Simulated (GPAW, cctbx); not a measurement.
## Bonding in GaFe3 as X-rays see it

Aim: compute the bonding part of the density of GaFe3, find which reflections carry it, and see how it biases an ordinary refinement.

The structure was built from the Cu3Au structure type, with a starting volume within about 10 % of a database entry's, and then relaxed; it need not be the stable form. All numbers below are calculated.

## 1. Find the equilibrium geometry

The density hangs on the geometry, so cell and atoms are relaxed first, with the symmetry held. The cutoff is set higher than for the density because stress converges slowly with plane waves.

Settings: GPAW 26.7.0, PBE, 570 eV, 5×5×5 k-points, Fermi–Dirac width 0.1 eV, spin-polarised, BFGS to 0.03 eV/Å.

```text
cell
1.0
     3.627590884    0.000000000    0.000000000
     0.000000000    3.627590884    0.000000000
     0.000000000    0.000000000    3.627590884
Ga Fe
1 3
Direct
0.000000000 0.000000000 0.000000000
0.000000000 0.500000000 0.500000000
0.500000000 0.000000000 0.500000000
0.500000000 0.500000000 0.000000000
```

```console
$ OMP_NUM_THREADS=1 mpirun -n 4 gpaw python run.py > gpaw.log
```

```text
BFGS:    0      -30.483481        0.450614
BFGS:    1      -30.491865        0.385853
BFGS:    2      -30.515341        0.011805
cell  3.6684 3.6684 3.6684  90.00 90.00 90.00
volume 49.368 A^3, largest force 0.000 eV/A, largest stress 0.15 GPa
```

After 2 steps the volume has changed by +3.4 % and the energy by -0.032 eV; the largest stress left is 0.15 GPa. It took 30 s on 4 cores of Arm Neoverse N1 (shared host), peak memory 0.76 GiB.

Relaxed structure: Pm-3m (no. 221), a = 3.6684 Å, b = 3.6684 Å, c = 3.6684 Å, α = 90.00°, β = 90.00°, γ = 90.00°.

| atom | mult. | x | y | z |
| --- | --- | --- | --- | --- |
| Ga1 | 1 | 0 | 0 | 0 |
| Fe1 | 3 | 0 | 1/2 | 1/2 |

## 2. Density and charge transfer

X-rays see the whole electron density, so the PAW density is rebuilt with its core regions. Subtracting spherical free atoms from the same code cancels the cores and leaves the deformation density Δρ, the part due to bonding.

Settings: PBE, 450 eV, 6×6×6 k-points, Fermi–Dirac width 0.1 eV, spin-polarised; primitive cell of 4 atoms.

```console
$ OMP_NUM_THREADS=1 mpirun -n 4 gpaw python run.py > gpaw.log
```

```text
|iter:   1|       0s |  -30.070538 | +0.33 |       |  +9.0198|
|iter:   2|       2s |  -30.091585 | -1.73 | -0.95 |  +8.9257|
|iter:   3|       3s |  -30.418038 | -1.64 | -0.97 |  +7.5965|
...
|iter:   8|       8s |  -30.374884c| -5.50 | -3.05 |  +6.9258|
|iter:   9|       9s |  -30.374881c| -6.79 | -3.73 |  +6.9275|
|iter:  10|      10s |  -30.374877c| -7.47c| -4.04c|  +6.9283|
```

```text
grid (36, 36, 36)  electrons 109.000  moved by bonding 0.631 e
deformation density beyond 0.5 A of the nuclei: max 0.196, min -0.256 e/A^3
atom        x       y       z   Voronoi charge  moment
Ga1    0.0000  0.0000  0.0000      0.184      -0.12
Fe2    0.0000  0.5000  0.5000     -0.061       2.34
Fe3    0.5000  0.0000  0.5000     -0.061       2.34
Fe4    0.5000  0.5000  0.0000     -0.061       2.34
mean inner potential of superposed free atoms 26.770 V
total magnetic moment 6.928 muB
```

Deformation density in a plane through the shortest contact of the Ga atom at the origin, in 0.01 e/Å³ (clipped at ±99); x from -1.6 to 4.2 Å, y from 2.4 down to -2.4 Å:

```text
 -2  -1  -5 -10   .   .  -6  -1  -1  -7   .   .  -5  -5   0  -2
 -1   0  -2  -2 -13  -3  -2  -1   0  -4  -8  -8  -7  -3   0  -1
  0   0  -1  -2  -3  -2  -1   0   0  -1  -2  -2  -1   0   0   0
  0   0   0   0   0   0   0   0   0   0   0  -1   0   0   0   0
 -1   0  -1  -4  -6  -5  -2   0   0  -1  -4  -6  -3  -1   0   0
 -2   0  -4  -8   .  -7  -6  -1  -1  -3   2   .   1  -3   0  -2
 -3   0  -5   .   .   .  -7  -1  -2  -9   .   .   .  -6  -1  -2
 -2   0  -4  -8   .  -7  -6  -1  -1  -3   2   .   1  -3   0  -2
 -1   0  -1  -4  -6  -5  -2   0   0  -1  -4  -6  -3  -1   0   0
  0   0   0   0   0   0   0   0   0   0   0  -1   0   0   0   0
  0   0  -1  -2  -3  -2  -1   0   0  -1  -2  -2  -1   0   0   0
 -1   0  -2  -2 -13  -3  -2  -1   0  -4  -8  -8  -7  -3   0  -1
 -2  -1  -5 -10   .   .  -6  -1  -1  -7   .   .  -5  -5   0  -2
```

Atoms in or within 0.15 Å of the plane: Ga (0.0, 0.0), Fe (2.6, 0.0) Å. Dots mark points within about 0.45 Å of a nucleus; large values next to them are atomic features.

Fe gains most (-0.06 e) and Ga loses most (+0.18 e), as electronegativity suggests. Along the shortest contact from the Ga atom at the map's origin, Ga–Fe at 2.59 Å, Δρ is 0.00 e/Å³ at the midpoint: little piles up between the atoms. At the midpoints of other shortest contacts it is +0.03 (Fe–Fe, 2.59 Å) e/Å³. Point values carry grid noise of about 0.01 e/Å³. The cell's moment is 6.93 μB; the largest inside an atomic sphere is 2.34 μB. The run needed 10 iterations, 17 s.

## 3. From the density to structure factors

The Fourier components of Δρ, added to those of the free atoms, give the static X-ray structure factors; the Mott–Bethe relation turns them into the Fourier components V of the potential that fast electrons feel.

```text
static structure factors of the conventional cell: F in electrons, V (Mott-Bethe) in volts
   h  k  l      d  |F| table  |F| free   |F| DFT   change   |V| free  |V| DFT  change %
   0  1  0  3.6684     4.964     4.985     4.784   -0.201     0.018    0.269        -
   0  1  1  2.5940     4.887     4.946     4.867   -0.079     0.034    0.083    146.4
   1  1  1  2.1180    80.138    79.748    79.658   -0.090    12.183   12.221      0.3
   0  2  0  1.8342    75.274    74.872    74.668   -0.204    10.660   10.724      0.6
   0  2  1  1.6406     4.743     4.715     4.768    0.053     0.071    0.058    -18.6
   1  2  1  1.4976     4.668     4.627     4.636    0.009     0.078    0.076     -2.4
   0  2  2  1.2970    61.402    61.241    61.326    0.086     7.459    7.446     -0.2
   1  2  2  1.2228     4.383     4.336     4.312   -0.023     0.092    0.095      3.5
   0  3  0  1.2228     4.383     4.336     4.310   -0.025     0.092    0.096      3.8
   0  3  1  1.1600     4.278     4.231     4.283    0.052     0.096    0.090     -6.8
   1  3  1  1.1061    54.387    54.332    54.349    0.018     6.210    6.208     -0.0
   2  2  2  1.0590    52.459    52.428    52.511    0.083     5.890    5.882     -0.1
   0  3  2  1.0174     3.953     3.903     3.965    0.062     0.105    0.099     -5.7
   1  3  2  0.9804     3.844     3.792     3.872    0.080     0.108    0.101     -6.6
```

The largest X-ray change is -0.20 e on 020, 0.3 % of |F|. For electrons V goes as (Z − F)/g², so a change of F counts against Z − F, which is small at low angle and wherever the atoms' terms cancel: |V| of 132 moves by -6.6 % (0.11 to 0.10 V) against +2.1 % in |F|. The last three rows still change by up to 0.08 e, so the effect has not died out in this range. The tabulated Hartree–Fock atoms differ from the free DFT atoms by up to 0.40 e, so the choice of reference atom matters too.

## 4. The functional ladder

The same geometry is run with other functionals, to see whether the bonding signal is larger than the spread between approximations. Free atoms are LDA for LDA and PBE otherwise; meta-GGAs and hybrids keep PBE cores. Any other changed setting is in the row's label.

| run | ΔF 020 (e) | ΔF 010 (e) | ΔF 111 (e) | q(Fe) (e) | moved (e) | time |
| --- | --- | --- | --- | --- | --- | --- |
| PBE | -0.204 | -0.201 | -0.090 | -0.061 | 0.631 | 17 s |
| LDA | -0.199 | -0.199 | -0.077 | -0.063 | 0.572 | 22 s |
| r2SCAN | -0.209 | -0.192 | -0.099 | -0.051 | 0.736 | 44 s |

At the base's settings ΔF(020) spans -0.209 to -0.199 e, a spread of 5 % of the PBE value; over the three listed reflections the spread is at most 24 %, so sign and size hold across the functionals. Times are from shared hosts.

## 5. Refining ordinary atoms against data with bonding

Routine crystallography fits spherical atoms. To see the bias, intensities are simulated from tabulated atoms plus the DFT change ΔF, so that bonding alone can misfit (2300 reflections of the full sphere, merged to the counts below, to 0.45 Å, 1 % proportional noise plus counting noise, assumed isotropic U as listed, Δρ smeared by the mean U) and refined with cctbx over different ranges.

```csv
range,data,R1,GooF,U Ga1 (true 0.0084),U Fe1 (true 0.0089),largest shift (Å),"Δρ max, min (e/Å³)"
all data,85,0.0041,1.13,0.0084,0.0089,0.0000,"0.16, -0.19"
"low resolution, d > 0.84",20,0.0034,1.51,0.0082,0.0089,0.0000,"0.08, -0.13"
"high order, d < 0.75",62,0.0049,0.97,0.0084,0.0089,0.0000,"0.11, -0.13"
"occupancies free, d > 0.7",30,0.0031,1.29,0.0083,0.0090,0.0000,"0.07, -0.13"
```

With all data GooF is 1.13, diluted by the many high-angle data; the misfit shows at low resolution; the top residual peak, near noise level, lies 0.62 Å from Fe and 1.98 Å from Fe. No U is off by more than 3 s.u. at low resolution. Symmetry fixes every coordinate, so the shifts are zero by construction. With Ga1 held at 1 and the scale free, the other occupancies refine to Fe1 1.003(0.002), within three s.u. of full.

## 6. Answer

Bonding moves 0.63 e in the primitive cell of GaFe3 and changes the structure factors of the conventional cell in the table above by at most 0.20 e (020, 0.3 %), and among reflections above 2 % of the strongest by up to 4.0 % (010). The shortest bond, Ga–Fe, has Δρ = 0.00 e/Å³ at its midpoint. At the base's settings ΔF(020) spans -0.209 to -0.199 e, a spread of 5 % of the PBE value; over the three listed reflections the spread is at most 24 %, so sign and size hold across the functionals. With all data GooF is 1.13, diluted by the many high-angle data. Limits: static density, frozen cores, no spin–orbit coupling; a ferromagnetic start is the only order tried, and the real ground state may be antiferromagnetic or insulating.

[Outputs are excerpts: Python notices, other lines and further rows are left out; steps that failed or that the build refused (PBEsol, TPSS) are not shown.]

[Logs are printed without paths, hosts, clocks, repeated set-up lines and the standing remarks that a program may print on its own settings, such as how far it seeks lower states.]
